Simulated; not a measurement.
# What other settings do to the phonons of YI3 (model cell, started as ReO3 type), part 2 of 2

Which inputs matter for the phonons of YI3 (model cell, started as ReO3 type), and which break the run?

DFT LDA, scalar-relativistic, plane waves, PAW; PAW set soft_1.

So far, highest frequency on the path or at a solved wavevector (cm⁻¹): step 3 (the dispersion) 211.

The structure was built from a prototype and need not be the compound's stable phase.

## (4) Test: one atom moved

The change under test: one atom moved. Away from rest the second derivatives are not those of a minimum. Against the base run the input also has no typed dielectric and Born tensors, no q mesh and a cap on SCF iterations.

The input, input.yaml:

```yaml
crystal:
  lattice:
    - [5.8781450796, 0.0, 0.0]
    - [0.0, 5.8781450796, 0.0]
    - [0.0, 0.0, 5.8781450796]
  atoms:
    - { symbol: "Y", position: [0.0136097355, 0.0, 0.0] }
    - { symbol: I, position: [0.5, 0.0, 0.0] }
    - { symbol: I, position: [0.0, 0.5, 0.0] }
    - { symbol: I, position: [0.0, 0.0, 0.5] }
kpoints:
  mp_grid: { grid: [6, 6, 6] }
hamiltonian:
  xc: lda
  pseudopotentials: { kind: paw, paw: { folder: soft_1 }, xc_functional: pbe }
scf:
  occupations: { method: fixed }
  max_iter: 80
output:
  eigenvalues: true
phonons:
  method: dfpt
```

Started as:

```sh
$ dft run input.yaml --threads 4 --pin off --max-ram 10240MiB --backend cpu --events-out ev --progress --plain --runs-dir out
```

Numbers of over 12 decimals in the logs are rounded to 6 here.

The log of the run:

```text
zone centre: on kpoints.mp_grid the ground state, and the responses unless they are solved on pairs of k-points, stand on 64 of the mesh's 216 k-points, reduced under 4 symmetry operations, with k and −k counted as one. Each operation leaves every solved displacement unchanged or reverses it
[...]
Crystal: 4 atoms, lattice volume = 203.105 Å³
Basis set: ecut = 420 eV, 3911 PW (Γ), exchange–correlation on 80×80×80 points (8 copies of the dense FFT grid, shifted against one another)
Bands: 38, of which v1, the nominal top of the filled ones, is band 31 counted from 1 (30 counted from 0)
Symmetry: 8 space group operations
k-points: 64 of 216 (irreducible under 4 space group operations, time reversal used)
[...]
SCF iter   1: F=—  HF=-25820.095892 eV  |F-HF|=—  |Δ(HF+E_count)|=         —  Δρ=3.59e-2  dr2=8.46e0  ethr=3.10e-3  ⟨swp⟩=5.0  Hψ=8204  notcnv=0  defer=242
[...]
SCF iter  11: F=-25818.288268 eV  HF=-25818.288268 eV  |F-HF|=9.46e-11  |Δ(HF+E_count)|=   2.56e-9  Δρ=1.54e-7  dr2=7.06e-11  ethr=1.00e-12  ⟨swp⟩=16.7  Hψ=18261  notcnv=0
SCF 1 converged in 11 iterations: F = -25818.288268 eV  dr2 = 7.06e-11
[...]
SCF converged after 11 iterations
Free energy (F): -25818.288268 eV
[...]
Internal energy: -25818.288268 eV  (E = F + TS)
E sigma→0 (E₀):  -25818.288268 eV
Fermi energy:    2.638618 eV
[...]
--- Band table (eV; the first three rows and the last of 64) ---
  k-point 0: bands = [... 27 lower, 1.8263, 2.0908, 2.0915, 2.0915, 4.5702, 4.5902, 4.5902, 5.9851, ... 3 higher]
  k-point 1: bands = [... 27 lower, 1.7514, 1.7839, 2.0141, 2.0278, 4.5977, 4.9255, 4.9258, 5.9911, ... 3 higher]
  k-point 2: bands = [... 27 lower, 1.3438, 1.7060, 1.9818, 1.9992, 4.6129, 5.6121, 5.6235, 5.9933, ... 3 higher]
  k-point 63: bands = [... 27 lower, 0.1694, 2.6286, 2.6286, 2.6386, 6.5670, 6.5670, 6.5687, 7.6569, ... 3 higher]
[...]
ASR residual: 1.104e-4 → 0.000e0 eV/Å²; symmetrization residual: 3.839e-5 eV/Å²
  ASR residual per site (eV/Å²): 3.52e-5 1.10e-4 8.69e-5 8.69e-5
[...]
non-analytic LO–TO correction: not included (Born effective charges unavailable; polar crystals: no LO–TO splitting at Γ)
```

The job ended after 85 s (4 threads of Arm Neoverse V2, shared host; peak memory 1.6 GiB; 5.5 min of CPU time).

The run finished. A setting was moved off its sound value on purpose, so it serves as a test and not as the result.

The fault put into the input: an atom off its rest position.

## (5) Test: Gaussian smearing 0.3 eV

The change under test: Gaussian smearing 0.3 eV. Smearing changes how the states near the Fermi level or the gap screen a displacement. Against the base run the input also has no typed dielectric and Born tensors.

input.yaml, the sections that differ from step 4:

```yaml
crystal:
  lattice:
    - [5.8781450796, 0.0, 0.0]
    - [0.0, 5.8781450796, 0.0]
    - [0.0, 0.0, 5.8781450796]
  atoms:
    - { symbol: "Y", position: [0.0, 0.0, 0.0] }
    - { symbol: I, position: [0.5, 0.0, 0.0] }
    - { symbol: I, position: [0.0, 0.5, 0.0] }
    - { symbol: I, position: [0.0, 0.0, 0.5] }
scf:
  occupations: { method: gaussian, width: 0.3 }
phonons:
  method: dfpt
  qmesh: [2, 2, 2]
  temperatures: { t_max: 1000, t_step: 50 }
  qpath:
    path:
      - [[0.0, 0.0, 0.0], [0.0, 0.5, 0.0], [0.5, 0.5, 0.0], [0.0, 0.0, 0.0], [0.5, 0.5, 0.5], [0.0, 0.5, 0.0]]
      - [[0.5, 0.5, 0.5], [0.5, 0.5, 0.0]]
    npoints: 10
# kpoints, hamiltonian, output: as in step 4
```

The log of the run:

```text
[...]
Crystal: 4 atoms, lattice volume = 203.105 Å³
Basis set: ecut = 420 eV, 3911 PW (Γ), exchange–correlation on 80×80×80 points (8 copies of the dense FFT grid, shifted against one another)
Bands: 38, of which v1, the nominal top of the filled ones, is band 31 counted from 1 (30 counted from 0)
Symmetry: 48 space group operations
k-points: 20 of 216
[...]
SCF iter   1: F=—  HF=-25820.104579 eV  |F-HF|=—  |Δ(HF+E_count)|=         —  Δρ=3.71e-2  dr2=9.16e0  ethr=3.10e-3  ⟨swp⟩=7.1  Hψ=3059  notcnv=0
[...]
SCF iter  11: F=-25818.300101 eV  HF=-25818.300101 eV  |F-HF|=0.00e0  |Δ(HF+E_count)|=  2.18e-11  Δρ=2.35e-8  dr2=1.80e-12  ethr=1.00e-12  ⟨swp⟩=15.5  Hψ=4489  notcnv=0
SCF 1 converged in 11 iterations: F = -25818.300101 eV  dr2 = 1.80e-12
[...]
iter 1 solved again at ethr=4.76e-7 eV; its pass at ethr=3.10e-3 eV (dr2=2.95e-4 eV) is discarded
SCF iter   1: F=—  HF=-25818.300103 eV  |F-HF|=—  |Δ(HF+E_count)|=         —  Δρ=1.17e-6  dr2=6.03e-9  ethr=4.76e-7  ⟨swp⟩=4.3  Hψ=5311  notcnv=0
eigensolver tolerance schedule: the retry pair's looser diagonalisation over-reported the residual by 48979.73 of it (diagonalisation noise at an unbounded share of the residual, at the tolerance the schedule requests for it); recorded, not acted on — ethr = c·dr2/N_el stays at c = 1.0e-1
[...]
SCF iter   2: F=—  HF=-25818.300101 eV  |F-HF|=—  |Δ(HF+E_count)|=   2.19e-6  Δρ=6.14e-7  dr2=1.45e-9  ethr=9.73e-12  ⟨swp⟩=4.1  Hψ=2272  notcnv=0
[...]
SCF iter   9: F=-25818.300101 eV  HF=-25818.300101 eV  |F-HF|=3.64e-12  |Δ(HF+E_count)|=  7.28e-12  Δρ=2.44e-8  dr2=2.57e-12  ethr=1.00e-12  ⟨swp⟩=4.8  Hψ=1960  notcnv=0
SCF 2 converged in 9 iterations: F = -25818.300101 eV  dr2 = 2.57e-12
[...]
k-points: 40 of 216 (irreducible under 8 space group operations, time reversal used)
[...]
SCF iter   5: F=-25818.300101 eV  HF=-25818.300101 eV  |F-HF|=5.82e-11  |Δ(HF+E_count)|=  2.18e-11  Δρ=1.61e-7  dr2=7.24e-11  ethr=1.00e-12  ⟨swp⟩=12.7  Hψ=6241  notcnv=0
SCF 3 converged in 5 iterations: F = -25818.300101 eV  dr2 = 7.24e-11
[...]
Bands: 32, of which v1, the nominal top of the filled ones, is band 31 counted from 1 (30 counted from 0)
k-points: 10 of 216
[...]
Eigensolver: Dense (10 Hₖ)
SCF iter   1: F=—  HF=-25818.247380 eV  |F-HF|=—  |Δ(HF+E_count)|=         —  Δρ=9.62e-5  dr2=5.76e-6  ethr=1.00e-1
[...]
SCF iter   4: F=-25818.247380 eV  HF=-25818.247380 eV  |F-HF|=8.12e-9  |Δ(HF+E_count)|=   1.12e-8  Δρ=2.04e-6  dr2=1.69e-8  ethr=1.91e-10
SCF 1 converged in 4 iterations: F = -25818.247380 eV  dr2 = 1.69e-8
[...]
SCF converged after 11 iterations
Free energy (F): -25818.300101 eV
[...]
Internal energy: -25818.300100 eV  (E = F + TS)
E sigma→0 (E₀):  -25818.300101 eV
Entropy (-TS):   -0.000001 eV (-0.000 meV/atom)
Fermi energy:    3.603852 eV
[...]
--- Band table (eV; the first three rows and the last of 20) ---
  k-point 0: bands = [... 27 lower, 1.8269, 2.1021, 2.1021, 2.1021, 4.5603, 4.5603, 4.5603, 5.9685, ... 3 higher]
  k-point 1: bands = [... 27 lower, 1.7334, 1.7868, 2.0341, 2.0341, 4.5677, 4.9165, 4.9165, 5.9696, ... 3 higher]
  k-point 2: bands = [... 27 lower, 1.3219, 1.7098, 2.0060, 2.0060, 4.5828, 5.6161, 5.6161, 5.9716, ... 3 higher]
  k-point 19: bands = [... 27 lower, 0.1636, 2.6342, 2.6342, 2.6342, 6.5699, 6.5699, 6.5699, 7.6485, ... 3 higher]
[...]
ASR residual: 2.696e-5 → 0.000e0 eV/Å²; symmetrization residual: 3.502e-5 eV/Å²
  ASR residual per site (eV/Å²): 1.98e-5 2.70e-5 2.70e-5 2.70e-5
[...]
Unit cell's response to a homogeneous field: 3 representative field directions (Σ response iterations 15)
  ε∞ (high-frequency dielectric tensor):
        4.411143     0.000000    -0.000000
        0.000000     4.411143     0.000000
       -0.000000     0.000000     4.411143
  ε⁰ (static dielectric tensor): not given — the deck does not say what the cell's rigid motions are, and on a molecule in a box or a wire the rigid rotations would enter the sum over the modes at Γ. For a crystal or a slab, whose only rigid motions are the translations, set phonons.rigid_motions: translations.
  Born effective charges Z* (e; rows j = field, columns β = displacement):
    site 0:
         4.93527    0.00000    0.00000
         0.00000    4.93527   -0.00000
        -0.00000   -0.00000    4.93527
    site 1:
        -3.96059   -0.00000    0.00000
         0.00000   -0.48734    0.00000
        -0.00000   -0.00000   -0.48734
    site 2:
        -0.48734   -0.00000    0.00000
         0.00000   -3.96059   -0.00000
        -0.00000    0.00000   -0.48734
    site 3:
        -0.48734    0.00000    0.00000
        -0.00000   -0.48734   -0.00000
         0.00000   -0.00000   -3.96059
  Z* charge neutrality: 6.637e-3 e pre-enforcement
  solved inside a basis spanned on the 6×6×6 k-mesh, on 6×6×6 k-points, its susceptibility summed on 10×10×10: ε∞ is read to err by 1.5e-2, Z* by 2.5e-2 e; Z* is corrected for what the basis lacks
  optical modes at Γ without the LO–TO term, one row a degenerate level:
      ω (cm⁻¹)  modes    IR ((D/Å)²/amu)
         25.45      3             0.0000
         38.40      3             2.9110
        153.89      3            24.8648
  optical modes at Γ + LO–TO along q̂ = [1.0000, 0.0000, 0.0000]:
      ω (cm⁻¹)  modes    IR ((D/Å)²/amu)
         25.45      3             0.0000
         38.40      2             1.9407
         51.63      1             0.2512
        153.89      2            16.5765
        211.03      1             9.0074
  optical modes at Γ + LO–TO along q̂ = [0.0000, 1.0000, 0.0000]:
      ω (cm⁻¹)  modes    IR ((D/Å)²/amu)
         25.45      3             0.0000
         38.40      2             1.9407
         51.63      1             0.2512
        153.89      2            16.5765
        211.03      1             9.0074
  optical modes at Γ + LO–TO along q̂ = [0.0000, 0.0000, 1.0000]:
      ω (cm⁻¹)  modes    IR ((D/Å)²/amu)
         25.45      3             0.0000
         38.40      2             1.9407
         51.63      1             0.2512
        153.89      2            16.5765
        211.03      1             9.0074
--- Phonons (arbitrary-q DFPT): 4 irreducible q on the 2×2×2 mesh ---
[...]
interpolated dispersion: 63 rows × 12 modes
[...]
```

Elapsed: 3.8 min, on 4 threads; peak memory 1.5 GiB; 15 min of CPU time.

Numbers from this step:

- sum-rule residual before enforcement: 2.70e-5 eV/Å²
- miss of the charge sum rule: 0.006637 e
- estimated error of the dielectric tensor: 0.01511
- estimated error of the Born charges: 0.02481 e
- highest frequency on the path or at a solved wavevector: 211 cm⁻¹
- mean high-frequency dielectric constant: 4.411
- largest Born charge (third of the trace): 4.935 e
- top of the zone-centre spectrum with the field: 211.0 cm⁻¹

Frequencies (cm⁻¹) solved at each irreducible wavevector; negative means imaginary. Frequencies by wavevector, by row:

| q in reciprocal lattice units | star | mode 1 | mode 2 | mode 3 | mode 4 | mode 10 | mode 11 | mode 12 |
| --- | --- | --- | --- | --- | --- | --- | --- | --- |
| 0 0 0 | 1 | 0 | 0 | 0 | 25.4 | 153.9 | 153.9 | 153.9 |
| 0 0 -0.5 | 3 | 18.2 | 18.2 | 27.3 | 33.9 | 154.1 | 154.1 | 166.1 |
| 0 -0.5 -0.5 | 3 | -23.5 | 31.1 | 31.1 | 33.9 | 154.3 | 167.8 | 167.8 |
| -0.5 -0.5 -0.5 | 1 | -23.4 | -23.4 | -23.4 | 49.7 | 170.3 | 170.3 | 170.3 |

Without the LO-TO term. Patterns of degenerate modes are one choice out of their space. Modes at Γ, with each element's share of the kinetic energy:

| mode | frequency (cm⁻¹) | symmetry | Y % | I % |
| --- | --- | --- | --- | --- |
| 1 | 0.0 | acoustic | 19 | 81 |
| 2 | 0.0 | acoustic | 19 | 81 |
| 3 | 0.0 | acoustic | 19 | 81 |
| 4 | 25.4 | T2u | 0 | 100 |
| 5 | 25.4 | T2u | 0 | 100 |
| 6 | 25.4 | T2u | 0 | 100 |
| 7 | 38.4 | T1u | 37 | 63 |
| 8 | 38.4 | T1u | 37 | 63 |
| 9 | 38.4 | T1u | 37 | 63 |
| 10 | 153.9 | T1u | 44 | 56 |
| 11 | 153.9 | T1u | 44 | 56 |
| 12 | 153.9 | T1u | 44 | 56 |

With Gaussian smearing 0.3 eV the modes on the same q mesh, paired by rank, move by less than 0.1 cm⁻¹.

## (6) Test: a typed displacement of 0.01 Å

The change under test: a typed displacement of 0.01 Å. A short step drowns in force noise and a long one picks up anharmonic terms. Against the base run the input also has finite displacements, to which this key belongs, in place of linear response, in the unit cell and no typed dielectric and Born tensors.

input.yaml, the sections that differ from step 5:

```yaml
scf:
  occupations: { method: fixed }
phonons:
  method: fd
  supercell: [1, 1, 1]
  amplitude: 0.01
# crystal, kpoints, hamiltonian, output: as in step 5
```

The log of the run:

```text
[...]
Crystal: 4 atoms, lattice volume = 203.105 Å³
Basis set: ecut = 420 eV, 3911 PW (Γ)
Bands: 38, of which v1, the nominal top of the filled ones, is band 31 counted from 1 (30 counted from 0)
Symmetry: 48 space group operations
k-points: 20 of 216
[...]
SCF iter   1: F=—  HF=-25820.071676 eV  |F-HF|=—  |Δ(HF+E_count)|=         —  Δρ=3.54e-2  dr2=8.22e0  ethr=3.10e-3  ⟨swp⟩=5.0  Hψ=2563  notcnv=0  defer=77
[...]
SCF iter  10: F=-25818.300100 eV  HF=-25818.300100 eV  |F-HF|=2.18e-10  |Δ(HF+E_count)|=   5.29e-8  Δρ=2.67e-7  dr2=1.88e-10  ethr=1.61e-12  ⟨swp⟩=14.6  Hψ=4525  notcnv=0
SCF 1 converged in 10 iterations: F = -25818.300100 eV  dr2 = 1.88e-10
[...]
Symmetry: 6 space group operations
k-points: 32 of 216 (time reversal used)
[...]
SCF iter   7: F=-25818.299920 eV  HF=-25818.299920 eV  |F-HF|=1.46e-11  |Δ(HF+E_count)|=  1.06e-10  Δρ=7.23e-8  dr2=1.82e-11  ethr=1.00e-12  ⟨swp⟩=4.6  Hψ=3833  notcnv=0
SCF 2 converged in 7 iterations: F = -25818.299920 eV  dr2 = 1.82e-11
[...]
Symmetry: 2 space group operations
k-points: 68 of 216 (time reversal used)
[...]
SCF iter   7: F=-25818.299985 eV  HF=-25818.299985 eV  |F-HF|=2.55e-11  |Δ(HF+E_count)|=  2.07e-10  Δρ=5.51e-8  dr2=1.40e-11  ethr=1.00e-12  ⟨swp⟩=5.0  Hψ=8577  notcnv=0
SCF 3 converged in 7 iterations: F = -25818.299985 eV  dr2 = 1.40e-11
SCF converged after 10 iterations
Free energy (F): -25818.300100 eV
[...]
Internal energy: -25818.300100 eV  (E = F + TS)
E sigma→0 (E₀):  -25818.300100 eV
Fermi energy:    2.634207 eV
[...]
--- Band table (eV; the first three rows and the last of 20) ---
  k-point 0: bands = [... 27 lower, 1.8269, 2.1021, 2.1021, 2.1021, 4.5602, 4.5602, 4.5602, 5.9685, ... 3 higher]
  k-point 1: bands = [... 27 lower, 1.7334, 1.7868, 2.0341, 2.0341, 4.5677, 4.9165, 4.9165, 5.9696, ... 3 higher]
  k-point 2: bands = [... 27 lower, 1.3219, 1.7098, 2.0060, 2.0060, 4.5828, 5.6161, 5.6161, 5.9716, ... 3 higher]
  k-point 19: bands = [... 27 lower, 0.1636, 2.6342, 2.6342, 2.6342, 6.5699, 6.5699, 6.5699, 7.6485, ... 3 higher]
--- Phonons: 2 displaced members + reference (amplitude 0.01 Å, Σ member SCF iterations 14) ---
  symmetry images taken by strict's conditions (phonons.symmetry_images: auto; settled by no image being taken that strict refuses)
  ASR residual: 2.672e-4 → 0.000e0 eV/Å²; symmetrization residual: 1.249e-4 eV/Å²
  largest component of a force at the reference: 2.4e-30 eV/Å
  ASR residual per site (eV/Å²): 2.67e-4 2.62e-4 2.62e-4 2.62e-4
[...]
zero-point energy: 0.048010 eV/cell   skipped modes (ω ≤ 0): 3   left out of the sums: 1.88e-4 of the cell's modes: C_V's classical limit lies that fraction below 3 k_B per atom; for a crystal, a wire or a layer, F and S can be off by more, and a phonons.interpolated_qmesh denser along its periods is the remedy for the sampling
```

Wall time 14 s (4 threads); peak memory 0.72 GiB; 54 s of CPU time.

Numbers from this step:

| Property | Result |
| --- | --- |
| sum-rule residual before enforcement | 2.67e-4 eV/Å² |

Without the LO-TO term. Patterns of degenerate modes are one choice out of their space. The modes at Γ (shares of kinetic energy by element, %):

| mode | frequency (cm⁻¹) | symmetry | Y % | I % |
| --- | --- | --- | --- | --- |
| 1 | 0.0 | acoustic | 19 | 81 |
| 2 | 0.0 | acoustic | 19 | 81 |
| 3 | 0.0 | acoustic | 19 | 81 |
| 4 | 25.4 | T2u | 0 | 100 |
| 5 | 25.4 | T2u | 0 | 100 |
| 6 | 25.4 | T2u | 0 | 100 |
| 7 | 38.4 | T1u | 37 | 63 |
| 8 | 38.4 | T1u | 37 | 63 |
| 9 | 38.4 | T1u | 37 | 63 |
| 10 | 153.9 | T1u | 44 | 56 |
| 11 | 153.9 | T1u | 44 | 56 |
| 12 | 153.9 | T1u | 44 | 56 |

With finite displacements and a typed displacement of 0.01 Å in place of linear response, the modes at Γ move by less than 0.1 cm⁻¹.

## (7) Outcome

```json
{"highest optical mode at the zone centre (no LO-TO term), base": "154 cm⁻¹", "lowest optical zone-centre mode, base": "25.4 cm⁻¹", "highest optical mode at the zone centre (no LO-TO term), Gaussian smearing 0.3 eV": "154 cm⁻¹", "lowest optical zone-centre mode, Gaussian smearing 0.3 eV": "25.4 cm⁻¹", "highest optical mode at the zone centre (no LO-TO term), a typed displacement of 0.01 Å": "154 cm⁻¹", "lowest optical zone-centre mode, a typed displacement of 0.01 Å": "25.4 cm⁻¹"}
```

**Reading.** With one atom moved the lowest optical mode at Γ goes from 25.4 to 24.9 cm⁻¹ and the highest from 153.9 to 161.5 cm⁻¹, and the result is not to be trusted. With Gaussian smearing 0.3 eV the modes on the same q mesh, paired by rank, move by less than 0.1 cm⁻¹. With finite displacements and a typed displacement of 0.01 Å in place of linear response, the modes at Γ move by less than 0.1 cm⁻¹. The base run itself has imaginary modes: it ran to its end, but the structure is not a minimum. Spin-orbit coupling is left out, which can matter for the heavy elements here. The PAW files were made for PBE and serve the other functionals too. The starting cell was built on a prototype and not taken from a measurement, so the phase need not exist. These are harmonic frequencies at zero temperature: anharmonic shifts, linewidths and thermal expansion are left out.

[Logs are printed without paths, hosts, clocks, repeated set-up lines and the standing remarks that a program may print on its own settings, such as how far it seeks lower states.]

[Hosts, paths, dates, database ids (printed as entryN), source tags and the programs' standing remarks are cut or masked in the printed files.]
